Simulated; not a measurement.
# Simulated STM of Co monolayer on Ta(100), started ferromagnetic

Wanted: filled- and empty-state images of Co monolayer on Ta(100), started ferromagnetic.

Method: plane-wave DFT, PBE, built-in PAW, in the first sound run; inputs show where later runs differ.

### Step 1. Set-up

The cell holds 12 atoms: 10 Ta and 2 Co. Cell: a = 4.681 Å, b = 4.681 Å, c = 25.018 Å, α = 90.0°, β = 90.0°, γ = 90.0°. Vacuum lies along c.

Coordinates:

```cif
data_structure
_symmetry_space_group_name_H-M 'P 1'
_symmetry_Int_Tables_number 1
_cell_length_a 4.6810
_cell_length_b 4.6810
_cell_length_c 25.0180
_cell_angle_alpha 90.000
_cell_angle_beta 90.000
_cell_angle_gamma 90.000
_cell_volume 548.20
loop_
_atom_site_label
_atom_site_type_symbol
_atom_site_fract_x
_atom_site_fract_y
_atom_site_fract_z
_atom_site_occupancy
Ta1 Ta 0.00000 0.50000 0.33976 1
Ta2 Ta 0.50000 0.00000 0.33976 1
Ta3 Ta 0.00000 0.00000 0.40591 1
Ta4 Ta 0.50000 0.50000 0.40591 1
Ta5 Ta 0.00000 0.50000 0.47206 1
Ta6 Ta 0.50000 0.00000 0.47206 1
Ta7 Ta 0.00000 0.00000 0.53821 1
Ta8 Ta 0.50000 0.50000 0.53821 1
Ta9 Ta 0.00000 0.50000 0.60437 1
Ta10 Ta 0.50000 0.00000 0.60437 1
Co11 Co 0.00000 0.00000 0.66024 1
Co12 Co 0.50000 0.50000 0.66024 1
```

### Step 2. Relaxing the slab

The structure is relaxed first, because levels and dipoles at a surface follow the positions of the outer atoms.

input.yaml reads:

```yaml
crystal:
  lattice:
    - [4.6810468915, 0.0, 0.0]
    - [0.0, 4.6810468915, 0.0]
    - [0.0, 0.0, 25.0179882353]
  atoms:
    - { symbol: Ta, position: [0.0, 0.5, 0.3397555359] }
    - { symbol: Ta, position: [0.5, 0.0, 0.3397555359] }
    - { symbol: Ta, position: [0.0, 0.0, 0.4059079373] }
    - { symbol: Ta, position: [0.5, 0.5, 0.4059079373] }
    - { symbol: Ta, position: [0.0, 0.5, 0.4720603387] }
    - { symbol: Ta, position: [0.5, 0.0, 0.4720603387] }
    - { symbol: Ta, position: [0.0, 0.0, 0.5382127401] }
    - { symbol: Ta, position: [0.5, 0.5, 0.5382127401] }
    - { symbol: Ta, position: [0.0, 0.5, 0.6043651415] }
    - { symbol: Ta, position: [0.5, 0.0, 0.6043651415] }
    - { symbol: Co, position: [0.0, 0.0, 0.6602444641], spin: 3.0 }
    - { symbol: Co, position: [0.5, 0.5, 0.6602444641], spin: 3.0 }
magnetization:
  spin_polarized: true
kpoints:
  mp_grid: { grid: [6, 6, 1] }
hamiltonian:
  xc: pbe
scf:
  occupations: { method: fermi_dirac, width: 0.1 }
  convergence: { dr2_threshold: 1.0e-08 }
efield:
  axis: 3
  dipole_correction: true
  ramp_position: 0.97
  ramp_width: 0.06
relax:
  f_tol: 0.015
  max_steps: 90
  constraints: [{ sites: [0, 1, 2, 3] }]
output:
  write_potential: true
  write_density: true
  volumetric_format: npy
```

On the command line:

```sh
> dft run input.yaml --threads 4 --pin off --max-ram 6144MiB --backend cpu --events-out ev --progress --plain --runs-dir out
```

Numbers of over 12 decimals in the logs are rounded to 6 here.

What it wrote:

```text
Engine: dft, aarch64-unknown-linux-gnu
Pseudopotentials: kind: paw
Pseudopotential: Ta, paw, valence charge 13, recommended cutoff 420 eV (normal), Ta.paw
Pseudopotential: Co, paw, valence charge 17, recommended cutoff 420 eV (normal), Co.paw
Functional definition: PBE
  parameter kappa = 0.804
  parameter beta = 0.066725
  exchange = pbe_x(kappa = kappa, mu = beta*pi^2/3)
  correlation = pbe_c(beta = beta)
Crystal: 12 atoms, lattice volume = 548.199 Å³
Basis set: ecut = 420 eV, 10715 PW (Γ), exchange–correlation on 64×64×360 points (8 copies of the dense FFT grid, shifted against one another)
Bands: 102, of which v1, the nominal top of the filled ones, is band 82 counted from 1 (81 counted from 0)
Symmetry: 16 space group operations
k-points: 10 of 36
Non-local potential: Ta, projectors of the file, l = 0: 3, l = 1: 2, l = 2: 2, l = 3: 1
Non-local potential: Co, projectors of the file, l = 0: 3, l = 1: 2, l = 2: 3, l = 3: 1
PAW form: soft (Blöchl's): semilocal exchange-correlation on the pseudo side does not see the compensation charge
PAW one-centre angular grid: Ta, 590 points (default); XC on 64 Gauss nodes
PAW one-centre angular grid: Co, 590 points (default); XC on 64 Gauss nodes
Initial density: superposition of atomic densities (neutral atoms: chi_scale 0, normalization atom)
Starting moments: Σ|m| = 6 μB on 2 of 12 sites
Initial wavefunctions: pseudopotential atomic-orbital guess
Functional: x = pbe(κ = 0.804, μ = 0.219515), c = pbe(β = 0.066725)
SCF iter   1: F=—  HF=-109575.318352 eV  |F-HF|=—  |Δ(HF+E_count)|=         —  Δρ=2.66e-2 (↑2.66e-2 ↓2.19e-2)  dr2=1.33e2  dr2_m=4.16e-1  M=4.537 μB ∫|m|=5.824 μB  β_m=1.00  ethr=3.10e-3  p=-0.000 e·Å  D=-8.29e-7 V/Å  ΔV_dip=0.00 eV  dr2_dipole=1.84e0  V_vac-E_F(+/−)=7.25/7.25 eV  ⟨swp⟩=10.2  Hψ=9906  notcnv=0
Mixer restart at iter 1: flushing history
efield: sawtooth ramp at fractional position 0.9700 (set: `efield.ramp_position`, or a place that a band, a saddle search or an elastic batch's reference lends), width 0.0600; the density the first Hamiltonian is built on has a dipole p = -0.000 e·Å; the dipole correction subtracts the counter field D = -8.29e-7 V/Å, which shifts the + side's vacuum level by +0.00 eV against the − side's; the planar-averaged density in the ramp window peaks in size at 6.1e-6 e/Å³
preconditioner: auto → LDOS  [metal: Δε(μ)=0.008 eV  Ē_g=4.518 eV  σ=0.100 eV  W_gap=0.02  n_scr=112 (ndim 8)  ℏωp=13.1 eV  f_vac=0.532  D(μ)=12.75/eV (n_scr^D=96)]
spin=Collinear: LDOS preconditioning applied to the charge; magnetization (m = ρ↑ − ρ↓) channel mixes plain (no charge-response kernel on spin).
SCF iter   2: F=—  HF=-109568.256390 eV  |F-HF|=—  |Δ(HF+E_count)|=    7.06e0  Δρ=1.65e-2 (↑1.65e-2 ↓1.20e-2)  dr2=2.66e1  dr2_m=9.37e-2  M=3.965 μB ∫|m|=5.888 μB  β_m=0.38  ethr=3.10e-3  p=-0.284 e·Å  D=-9.38e-2 V/Å  ΔV_dip=2.35 eV  dr2_dipole=2.35e0  V_vac-E_F(+/−)=6.39/4.04 eV  ⟨swp⟩=5.7  Hψ=5115  notcnv=0  defer=23
density mixer auto → msr1: a metal under ldos (density of states about μ 2.11 of a free-electron gas's, 112 screened modes)
SCF iter   3: F=—  HF=-109567.556594 eV  |F-HF|=—  |Δ(HF+E_count)|=   7.00e-1  Δρ=1.27e-2 (↑1.27e-2 ↓6.27e-3)  dr2=1.29e1  dr2_m=1.74e-1  M=3.467 μB ∫|m|=5.623 μB  β_m=0.69  ethr=3.10e-3  p=-0.318 e·Å  D=-1.05e-1 V/Å  ΔV_dip=2.62 eV  dr2_dipole=9.07e0  V_vac-E_F(+/−)=5.45/2.83 eV  ⟨swp⟩=4.8  Hψ=3499  notcnv=0  defer=24
SCF iter   4: F=—  HF=-109568.114991 eV  |F-HF|=—  |Δ(HF+E_count)|=   5.58e-1  Δρ=9.79e-3 (↑9.79e-3 ↓7.76e-3)  dr2=1.12e1  dr2_m=2.15e-1  M=3.055 μB ∫|m|=4.900 μB  β_m=0.83  ethr=3.10e-3  p=0.037 e·Å  D=1.22e-2 V/Å  ΔV_dip=-0.31 eV  dr2_dipole=3.12e0  V_vac-E_F(+/−)=4.79/5.09 eV  ⟨swp⟩=5.2  Hψ=3397  notcnv=0  defer=13
SCF iter   5: F=—  HF=-109568.174433 eV  |F-HF|=—  |Δ(HF+E_count)|=   5.94e-2  Δρ=7.49e-3 (↑4.85e-3 ↓7.49e-3)  dr2=5.61e0  dr2_m=8.72e-2  M=2.634 μB ∫|m|=4.445 μB  β_m=0.81  ethr=3.10e-3  p=-0.004 e·Å  D=-1.45e-3 V/Å  ΔV_dip=0.04 eV  dr2_dipole=3.49e-1  V_vac-E_F(+/−)=4.57/4.54 eV  ⟨swp⟩=2.5  Hψ=2446  notcnv=0  defer=12
SCF iter   6: F=—  HF=-109568.239104 eV  |F-HF|=—  |Δ(HF+E_count)|=   6.47e-2  Δρ=8.97e-3 (↑8.97e-3 ↓5.01e-3)  dr2=1.59e0  dr2_m=2.22e-2  M=2.172 μB ∫|m|=3.919 μB  β_m=0.64  ethr=3.10e-3  p=-0.061 e·Å  D=-2.02e-2 V/Å  ΔV_dip=0.51 eV  dr2_dipole=2.24e-1  V_vac-E_F(+/−)=3.97/3.47 eV  ⟨swp⟩=5.3  Hψ=3815  notcnv=0  defer=11
SCF iter   7: F=—  HF=-109568.164937 eV  |F-HF|=—  |Δ(HF+E_count)|=         —  Δρ=5.26e-3 (↑5.26e-3 ↓2.05e-3)  dr2=1.59e0  dr2_m=4.74e-2  M=1.898 μB ∫|m|=3.596 μB  β_m=0.64  ethr=9.69e-4  p=-0.062 e·Å  D=-2.03e-2 V/Å  ΔV_dip=0.51 eV  dr2_dipole=5.02e-1  V_vac-E_F(+/−)=3.98/3.48 eV  ⟨swp⟩=3.7  Hψ=2801  notcnv=0  defer=17
SCF iter   8: F=—  HF=-109568.147058 eV  |F-HF|=—  |Δ(HF+E_count)|=   1.79e-2  Δρ=2.18e-3 (↑2.18e-3 ↓1.65e-3)  dr2=1.40e0  dr2_m=1.75e-3  M=1.780 μB ∫|m|=3.427 μB  β_m=0.65  ethr=9.69e-4  p=-0.057 e·Å  D=-1.88e-2 V/Å  ΔV_dip=0.47 eV  dr2_dipole=5.49e-1  V_vac-E_F(+/−)=4.00/3.53 eV  ⟨swp⟩=1.9  Hψ=2151  notcnv=0  defer=12
SCF iter   9: F=—  HF=-109568.106485 eV  |F-HF|=—  |Δ(HF+E_count)|=   4.06e-2  Δρ=1.26e-3 (↑1.26e-3 ↓5.39e-4)  dr2=1.28e-1  dr2_m=1.62e-3  M=1.746 μB ∫|m|=3.341 μB  β_m=0.70  ethr=8.51e-4  p=-0.025 e·Å  D=-8.19e-3 V/Å  ΔV_dip=0.21 eV  dr2_dipole=4.79e-2  V_vac-E_F(+/−)=4.06/3.85 eV  ⟨swp⟩=2.2  Hψ=2102  notcnv=0  defer=17
SCF iter  10: F=—  HF=-109568.101922 eV  |F-HF|=—  |Δ(HF+E_count)|=   4.56e-3  Δρ=6.50e-4 (↑2.49e-4 ↓6.50e-4)  dr2=1.32e-3  dr2_m=9.67e-4  M=1.711 μB ∫|m|=3.268 μB  β_m=0.69  ethr=7.81e-5  p=-0.014 e·Å  D=-4.61e-3 V/Å  ΔV_dip=0.12 eV  dr2_dipole=4.73e-4  V_vac-E_F(+/−)=4.11/4.00 eV  ⟨swp⟩=2.4  Hψ=2822  notcnv=0  defer=14
SCF iter  11: F=—  HF=-109568.102118 eV  |F-HF|=—  |Δ(HF+E_count)|=   1.95e-4  Δρ=7.04e-5 (↑6.41e-5 ↓7.04e-5)  dr2=1.52e-4  dr2_m=4.48e-6  M=1.697 μB ∫|m|=3.238 μB  β_m=0.75  ethr=8.07e-7  p=-0.018 e·Å  D=-5.82e-3 V/Å  ΔV_dip=0.15 eV  dr2_dipole=7.25e-5  V_vac-E_F(+/−)=4.14/3.99 eV  ⟨swp⟩=2.9  Hψ=3003  notcnv=0  defer=13
SCF iter  12: F=—  HF=-109568.102186 eV  |F-HF|=—  |Δ(HF+E_count)|=   6.82e-5  Δρ=2.48e-5 (↑1.56e-5 ↓2.48e-5)  dr2=1.25e-5  dr2_m=1.16e-6  M=1.701 μB ∫|m|=3.241 μB  β_m=0.76  ethr=9.28e-8  p=-0.019 e·Å  D=-6.25e-3 V/Å  ΔV_dip=0.16 eV  dr2_dipole=1.52e-6  V_vac-E_F(+/−)=4.14/3.99 eV  ⟨swp⟩=2.0  Hψ=2705  notcnv=0  defer=13
[...]
SCF iter   7: F=—  HF=-109568.652844 eV  |F-HF|=—  |Δ(HF+E_count)|=   5.39e-7  Δρ=8.00e-6 (↑7.55e-6 ↓8.00e-6)  dr2=2.34e-7  dr2_m=2.91e-7  M=0.002 μB ∫|m|=0.002 μB  β_m=0.79  ethr=3.40e-9  p=-0.046 e·Å  D=-1.51e-2 V/Å  ΔV_dip=0.38 eV  dr2_dipole=8.23e-8  V_vac-E_F(+/−)=4.36/3.98 eV  ⟨swp⟩=2.0  Hψ=2591  notcnv=0  defer=7
SCF iter   8: F=—  HF=-109568.652845 eV  |F-HF|=—  |Δ(HF+E_count)|=   7.87e-7  Δρ=7.67e-6 (↑7.67e-6 ↓3.69e-6)  dr2=1.42e-7  dr2_m=1.48e-7  M=0.001 μB ∫|m|=0.002 μB  β_m=0.89  ethr=1.42e-10  p=-0.046 e·Å  D=-1.51e-2 V/Å  ΔV_dip=0.38 eV  dr2_dipole=4.74e-9  V_vac-E_F(+/−)=4.36/3.98 eV  ⟨swp⟩=2.9  Hψ=4146  notcnv=0  defer=7
SCF iter   9: F=—  HF=-109568.652845 eV  |F-HF|=—  |Δ(HF+E_count)|=   5.06e-8  Δρ=2.87e-6 (↑2.87e-6 ↓1.11e-6)  dr2=8.98e-8  dr2_m=1.31e-8  M=0.000 μB ∫|m|=0.001 μB  β_m=0.90  ethr=8.65e-11  p=-0.046 e·Å  D=-1.51e-2 V/Å  ΔV_dip=0.38 eV  dr2_dipole=3.62e-8  V_vac-E_F(+/−)=4.36/3.98 eV  ⟨swp⟩=2.6  Hψ=3699  notcnv=0  defer=7
SCF iter  10: F=—  HF=-109568.652845 eV  |F-HF|=—  |Δ(HF+E_count)|=   8.87e-8  Δρ=8.92e-7 (↑8.92e-7 ↓7.87e-7)  dr2=1.93e-8  dr2_m=2.99e-9  M=0.000 μB ∫|m|=0.000 μB  β_m=0.95  ethr=5.47e-11  p=-0.046 e·Å  D=-1.51e-2 V/Å  ΔV_dip=0.38 eV  dr2_dipole=2.21e-9  V_vac-E_F(+/−)=4.36/3.98 eV  ⟨swp⟩=2.5  Hψ=3574  notcnv=0  defer=7
SCF iter  11: F=—  HF=-109568.652845 eV  |F-HF|=—  |Δ(HF+E_count)|=   2.01e-8  Δρ=7.87e-7 (↑2.79e-7 ↓7.87e-7)  dr2=8.65e-9  dr2_m=6.54e-10  M=-0.000 μB ∫|m|=0.000 μB  β_m=0.85  ethr=1.18e-11  p=-0.046 e·Å  D=-1.51e-2 V/Å  ΔV_dip=0.38 eV  dr2_dipole=3.40e-9  V_vac-E_F(+/−)=4.36/3.98 eV  ⟨swp⟩=2.9  Hψ=3926  notcnv=0  defer=7
SCF iter  12: F=—  HF=-109568.652845 eV  |F-HF|=—  |Δ(HF+E_count)|=  2.91e-10  Δρ=3.18e-7 (↑1.04e-7 ↓3.18e-7)  dr2=6.74e-10  dr2_m=1.03e-10  M=-0.000 μB ∫|m|=0.000 μB  β_m=0.92  ethr=5.27e-12  p=-0.046 e·Å  D=-1.51e-2 V/Å  ΔV_dip=0.38 eV  dr2_dipole=4.12e-12  V_vac-E_F(+/−)=4.36/3.98 eV  ⟨swp⟩=2.1  Hψ=2629  notcnv=0  defer=7
SCF iter  13: F=-109568.652845 eV  HF=-109568.652845 eV  |F-HF|=1.25e-9  |Δ(HF+E_count)|=  3.78e-10  Δρ=2.23e-7 (↑2.23e-7 ↓1.87e-7)  dr2=1.30e-9  dr2_m=9.57e-12  M=-0.000 μB ∫|m|=0.000 μB  ethr=1.00e-12  p=-0.046 e·Å  D=-1.51e-2 V/Å  ΔV_dip=0.38 eV  dr2_dipole=2.34e-10  V_vac-E_F(+/−)=4.36/3.98 eV  ⟨swp⟩=6.8  Hψ=11925  notcnv=0
the starting moments were not kept: the SCF closed with an absolute magnetisation of 4.0e-5 μB, where they sum to 6 μB in size (2 sites). That is at most 0.1 of that sum. Measured as dr2_m measures the in/out step, that magnetisation stands 7.1e-10 eV from none, at or under the dr2_threshold of 1.0e-8 eV: it is no larger than a step whose dr2_m would equal this threshold.
SCF 5 converged in 13 iterations: F = -109568.652845 eV  dr2 = 1.30e-9
relax step   5: F+E_penalty+E_count = -109568.65284502 eV  Δ(F+E_penalty+E_count) = -2.078e-4 eV  max|allowed force component| = 2.540e-3 eV/Å  Δτ_max = 0.0079 Å  (13 SCF iters, accepted)
NSCF: frozen V_eff on 10 k-points
the band table was solved once a step of the walk had ended and its energy, with any forces and stress, was formed, with the checks that follow a solve (9657 applications of the Hamiltonian). They found nothing against the state; the energy, forces and stress were not computed again (output.eigenvalues in the input reference)
WARN: The output density's exchange-correlation potential varies sharply where the density is thin. Do not read a vacuum level from v_tot or v_xc, or from such a field of the output density. On a cell that repeats whose density bears no net charge and no dipole along the vacuum's axis use v_es (v_loc + v_h of the components); under efield.dipole_correction with no amplitude use v_es + v_field, which holds any externa [...]
SCF converged after 13 iterations
Magnetization: -0.0000 μB (82.0000 up, 82.0000 down)
Absolute magnetization: 0.0000 μB (∫|ρ↑−ρ↓|, with the PAW one-centre terms)
Spin contamination: 0.0000 ħ² per cell (⟨S²⟩ above its minimum at these occupations)
Per-site moments (μB) at R_I (Å): [(-3.285133221142417e-7, 1.182449), (-3.285133221142418e-7, 1.182449), (1.2277183552906317e-8, 1.175985), (1.2277183552906123e-8, 1.175985), (-3.187296643105485e-7, 1.175985), (-3.1872966431054795e-7, 1.175985), (-7.549411555492083e-7, 1.144020), (-7.549411555492085e-7, 1.144020), (-5.02926123514079e-7, 1.060477), (-5.029261235140791e-7, 1.060477), (-1.2028401235153511e-5, 1.060477), (-1.2028401235153513e-5, 1.060477)]
Free energy (F): -109568.652845 eV
Harris-Foulkes:  -109568.652845 eV  (|F-HF|=1.25e-9)
Internal energy: -109568.158975 eV  (E = F + TS)
E sigma→0 (E₀):  -109568.405910 eV
Entropy (-TS):   -0.493870 eV (-41.156 meV/atom)
Fermi energy:    4.462097 eV
Dipole field:    D = -0.015072 V/Å  (p = -0.045662 e·Å, saw-weighted, corrected)
Work function:   Φ+ = 4.3573 eV   Φ− = 3.9802 eV
Levels:          The Fermi level and band energies are counted from a zero that moves with the ramp; work functions are not
--- Per-component energies (eV) ---
  E_band       = -3877.967822
  E_kinetic    = 4552.207194
  E_local      = -188925.598369  (includes V_loc(G=0)·N_el)
  E_nonlocal   = 1063.545646
  E_hartree    = 91993.532233
  E_xc         = -2490.225244
  E_vxc        = -2434.036292  (∫ρ·V_xc dr)
  E_paw        = -87003.490266  (= ΣΔE_a)
  E_vpaw       = -2121.678307  (= ΣTr[D̂ρ^β])
  E_aug_tail   = 0.001558  (compensation charges beyond the density's cutoff)
  E_efield     = 0.000344  (sawtooth field / dipole correction)
  E_vefield    = 0.529267  (∫n·V_field dr)
  E_ewald      = 71241.867929
  E_smearing   = -0.493870  (= −TS)
  E_closure    = 0.000000  (closes the sum)
  Σ components = -109568.652845   (vs F -109568.652845, Δ=0.00e0)
--- Forces (eV/Å), atoms counted from 1 ---
  atom   1  Ta    -0.00000000     0.00000000     1.21797103
  atom   2  Ta    -0.00000000     0.00000000     1.21797103
  atom   3  Ta     0.00000000     0.00000000    -1.21849948
  atom   4  Ta     0.00000000     0.00000000    -1.21849948
  atom   5  Ta     0.00000000    -0.00000000     0.00116403
  atom   6  Ta     0.00000000     0.00000000     0.00116403
  atom   7  Ta    -0.00000000    -0.00000000    -0.00254016
  atom   8  Ta    -0.00000000     0.00000000    -0.00254016
  atom   9  Ta     0.00000000     0.00000000     0.00185333
  atom  10  Ta     0.00000000     0.00000000     0.00185333
  atom  11  Co    -0.00000000    -0.00000000     0.00006492
  atom  12  Co    -0.00000000    -0.00000000     0.00006492
  max |Σ_I F_I| component: 2.73e-5 eV/Å
--- Band table (eV; the first three rows and the last of 20) ---
  k-point 0 ↑: bands = [... 78 lower, 4.3243, 4.3243, 4.3688, 4.9437, 4.9437, 4.9642, 4.9642, 5.3102, ... 16 higher]
  k-point 1 ↑: bands = [... 78 lower, 4.1777, 4.2235, 4.2372, 4.6065, 4.6211, 4.8822, 4.9594, 5.0520, ... 16 higher]
  k-point 2 ↑: bands = [... 78 lower, 3.6613, 4.0623, 4.0785, 4.1106, 4.4259, 4.5776, 4.6255, 4.8434, ... 16 higher]
  k-point 9 ↓: bands = [... 78 lower, 4.4570, 4.4570, 4.5394, 4.5394, 4.7739, 4.7739, 4.8002, 4.8002, ... 16 higher]
--- Relaxed structure (5 steps of the walk, 5 accepted, 0 SCFs on fresh bases) ---
  F+E_penalty+E_count = -109568.65284502 eV   max|allowed force component| = 2.540e-3 eV/Å
  atoms:
    - { symbol: Ta, position: [0.0, 0.500000, 0.339756] }
    - { symbol: Ta, position: [0.500000, 0.0, 0.339756] }
    - { symbol: Ta, position: [0.0, 0.0, 0.4059079373] }
    - { symbol: Ta, position: [0.500000, 0.500000, 0.4059079373] }
    - { symbol: Ta, position: [0, 0.500000, 0.470969] }
    - { symbol: Ta, position: [0.500000, 0.0, 0.470969] }
    - { symbol: Ta, position: [0, 0, 0.537481] }
    - { symbol: Ta, position: [0.500000, 0.500000, 0.537481] }
    - { symbol: Ta, position: [0, 0.500000, 0.605823] }
    - { symbol: Ta, position: [0.500000, 0, 0.605823] }
    - { symbol: Co, position: [0, 0, 0.648336] }
    - { symbol: Co, position: [0.500000, 0.500000, 0.648336] }
```

Wall time 7.2 min (4 threads of Arm Neoverse N1, shared host); peak memory 1.8 GiB.

The steps of the relaxation:

```tsv
step	energy less that of the first step (eV)	largest force component (eV/Å)
1	0.0000	1.4373
2	-0.4923	0.4029
3	-0.5324	0.1424
4	-0.5504	0.0205
5	-0.5507	0.0025
```

The run keeps the 16 symmetry operations that it works with, so distortions that break them were not tested.

The atoms that moved most (Å):

```tsv
atom	dx	dy	dz	length
Co11	0.000	0.000	-0.298	0.298
Co12	0.000	0.000	-0.298	0.298
Ta9	0.000	0.000	0.036	0.036
Ta10	0.000	0.000	0.036	0.036
Ta6	0.000	0.000	-0.027	0.027
Ta5	0.000	0.000	-0.027	0.027
Ta8	0.000	0.000	-0.018	0.018
Ta7	0.000	0.000	-0.018	0.018
```

Numbers from this step:

```yaml
energy_at_zero_smearing: -109568.4059 eV
work_function_upper_face: 4.357 eV
work_function_lower_face: 3.980 eV
dipole_along_the_normal: -0.04566 e·Å
step_between_the_vacuum_levels: 0.3771 eV
```

The relaxation took 5 steps and lowered the energy by 0.55 eV; the largest force on the free atoms ends at 0.0025 eV/Å.

The work function of the upper face is 4.36 eV.

[end of part 1 of 3]

[Logs are printed without paths, hosts, clocks, repeated set-up lines and the standing remarks that a program may print on its own settings, such as how far it seeks lower states.]

[Hosts, paths, dates, database ids (printed as entryN), source tags and the programs' standing remarks are cut or masked in the printed files.]
